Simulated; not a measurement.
# Calculated records

## Nb2COS MXene bilayer (AA) in a perpendicular field

The cell holds 10 atoms: 2 S, 4 Nb, 2 C and 2 O. Its edges and angles: a = 3.148 Å, b = 3.148 Å, c = 30.919 Å, α = 90.0°, β = 90.0°, γ = 120.0°. Regions: layer 1: Nb2COS MXene, 5 atoms (1 S, 2 Nb, 1 C and 1 O); layer 2: Nb2COS MXene, 5 atoms (1 S, 2 Nb, 1 C and 1 O). Vacuum lies along c.

```xyz
10
Lattice="3.1484 0.0000 0.0000 -1.5742 2.7266 0.0000 0.0000 0.0000 30.9193" Properties=species:S:1:pos:R:3
S     0.0000    1.8177    9.0000
Nb    1.5742    0.9089   10.6545
C     0.0000    0.0000   11.8724
Nb    0.0000    1.8177   13.0972
O     1.5742    0.9089   14.1129
S     0.0000    1.8177   16.8055
Nb    1.5742    0.9089   18.4595
C     0.0000    0.0000   19.6775
Nb    0.0000    1.8177   20.9016
O     1.5742    0.9089   21.9193
```

- method: plane-wave DFT, LDA, built-in PAW (set soft_1); PAW set soft_1 (and 2 further levels or steps)
- program: unnamed code
- settings of one run: cutoff 420 eV, 18×18×1 k-mesh, smearing width 0.02585 eV, 2 layers, stack Nb2COS MXene bilayer (AA), PAW set soft 1
- cost: 11 runs, 20 min in all on 4 threads of Arm Neoverse V1, shared host (the runs of this entry)
- notes: The program’s warnings: xc potential rough in thin density. There is no gap over 0.03 eV, with or without the field. The main runs have no spin polarisation; a magnetic state could lie lower and would change these results. Spin-orbit coupling is left out. The MXene’s terminations sit over the metal atoms of its far layer; the site over carbon or nitrogen, which some compounds prefer, was not run.
- gap without field: none
- work function, upper face: 5.80 eV
- step between the vacuum levels: 0.0888 eV
- equivalent conductor thickness, atoms held: 14.4 Å
- equivalent conductor thickness, atoms relaxed: 14.6 Å

The induced dipole equals that of a perfect conductor 14.40 Å thick, while the outer atoms lie 12.92 Å apart. The two faces differ: the vacuum level above lies 0.09 eV higher than the one below.

[Logs are printed without paths, hosts, clocks, repeated set-up lines and the standing remarks that a program may print on its own settings, such as how far it seeks lower states.]

[Hosts, paths, dates, database ids (printed as entryN), source tags and the programs' standing remarks are cut or masked in the printed files.]

[Maps of the electrostatic potential energy from the program leave out the sawtooth potential of an applied field or a dipole correction, so their vacuum need not be flat; planar profiles and work functions include it.]
